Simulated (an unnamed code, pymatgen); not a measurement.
# Simulating diffraction from YFeBr5

Aim: the powder lines of YFeBr5, from the structure by a short script. The structure is made up (other elements in a known structure type) and was relaxed with DFT (PBE) in that symmetry; it need not be stable.

Library: pymatgen 2026.9.24; kinematic powder neutron diffraction, constant wavelength, bound coherent scattering lengths of natural elements, Lorentz factor 1/(sin² θ cos θ), nuclear scattering alone.

## Run 1: neutrons of λ = 1.1545 Å

Contents of sample.cif:

```cif
data_sample
_cell_length_a 5.40861
_cell_length_b 8.95813
_cell_length_c 10.45972
_cell_angle_alpha 90.0000
_cell_angle_beta 90.0000
_cell_angle_gamma 90.0000
_space_group_name_H-M_alt 'Immm'
_space_group_IT_number 71
loop_
_space_group_symop_operation_xyz
  'x,y,z'
  '-x,-y,-z'
  '-x,-y,z'
  'x,y,-z'
  'x,-y,-z'
  '-x,y,z'
  '-x,y,-z'
  'x,-y,z'
  'x+1/2,y+1/2,z+1/2'
  '-x+1/2,-y+1/2,-z+1/2'
  '-x+1/2,-y+1/2,z+1/2'
  'x+1/2,y+1/2,-z+1/2'
  'x+1/2,-y+1/2,-z+1/2'
  '-x+1/2,y+1/2,z+1/2'
  '-x+1/2,y+1/2,-z+1/2'
  'x+1/2,-y+1/2,z+1/2'
loop_
_atom_site_label
_atom_site_type_symbol
_atom_site_fract_x
_atom_site_fract_y
_atom_site_fract_z
_atom_site_occupancy
  Y1 Y 0.000000 0.000000 0.500000 1
  Br1 Br 0.500000 0.000000 0.500000 1
  Br2 Br 0.000000 0.000000 0.77469 1
  Br3 Br 0.000000 0.69176 0.500000 1
  Fe1 Fe 0.000000 0.000000 0.000000 1
```

Contents of run.py:

```python
from pymatgen.analysis.diffraction.neutron import NDCalculator
from pymatgen.core import Structure

s = Structure.from_file("sample.cif")
print(s.composition.formula, "|", len(s), "sites | density %.3f g/cm^3" % s.density)
calc = NDCalculator(wavelength=1.1545, debye_waller_factors={"Y": 0.4, "Br": 0.53, "Fe": 0.57})
pat = calc.get_pattern(s, two_theta_range=(0, 30))
print("2theta      d       I   hkl x multiplicity")
for tt, d, i, hkls in zip(pat.x, pat.d_hkls, pat.y, pat.hkls):
    if i >= 0.5:
        print("%7.3f %7.4f %7.2f  " % (tt, d, i) + " ".join("(" + " ".join(map(str, h["hkl"])) + ")x%d" % h["multiplicity"] for h in hkls))
```

```console
$ python run.py
```

```text
Y2 Fe2 Br10 | 14 sites | density 3.567 g/cm^3
2theta      d       I   hkl x multiplicity
  9.734  6.8039    1.69  (0 1 1)x4
 12.674  5.2299   87.51  (0 0 2)x2
 13.802  4.8043    2.20  (1 0 1)x4
 14.324  4.6301   82.63  (1 1 0)x4
 14.809  4.4791   79.69  (0 2 0)x2
 19.170  3.4667   13.75  (1 1 2)x8
 20.297  3.2761   96.10  (1 2 1)x8
 20.467  3.2492    4.48  (0 1 3)x4
 22.721  2.9305   11.33  (1 0 3)x4
 23.195  2.8713   19.73  (0 3 1)x4
 24.650  2.7043  100.00  (2 0 0)x2
 25.506  2.6149   84.41  (0 0 4)x2
 25.515  2.6141   92.92  (1 3 0)x4
 27.230  2.4522   19.39  (1 2 3)x8
 27.809  2.4022   36.53  (2 0 2)x4
 28.585  2.3383   10.45  (1 3 2)x8
 28.877  2.3151   42.12  (2 2 0)x4
 29.372  2.2769   29.77  (1 1 4)x8
 29.491  2.2680   29.13  (0 3 3)x4
 29.620  2.2583   33.01  (0 2 4)x4
 29.874  2.2395   39.72  (0 4 0)x2
```

Run time: 1.1 s on 4 threads of Arm Neoverse V2 (shared host), peak memory 0.17 GiB.

21 lines are printed; the strongest is 200 at 24.65° (d = 2.704 Å).

**Reading.** The cell of run 1 is orthorhombic, Immm. All indices obey h+k+l=2n, so the lattice is body-centred (I). The space group sets no further condition on zones or rows. Absences alone leave I222, I2_12_12_1, I2mm, Im2m, Imm2 and Immm; intensities must choose among them.

[Logs are printed without paths, hosts, clocks, repeated set-up lines and the standing remarks that a program may print on its own settings, such as how far it seeks lower states.]

[A formula made up here can match a known compound.]
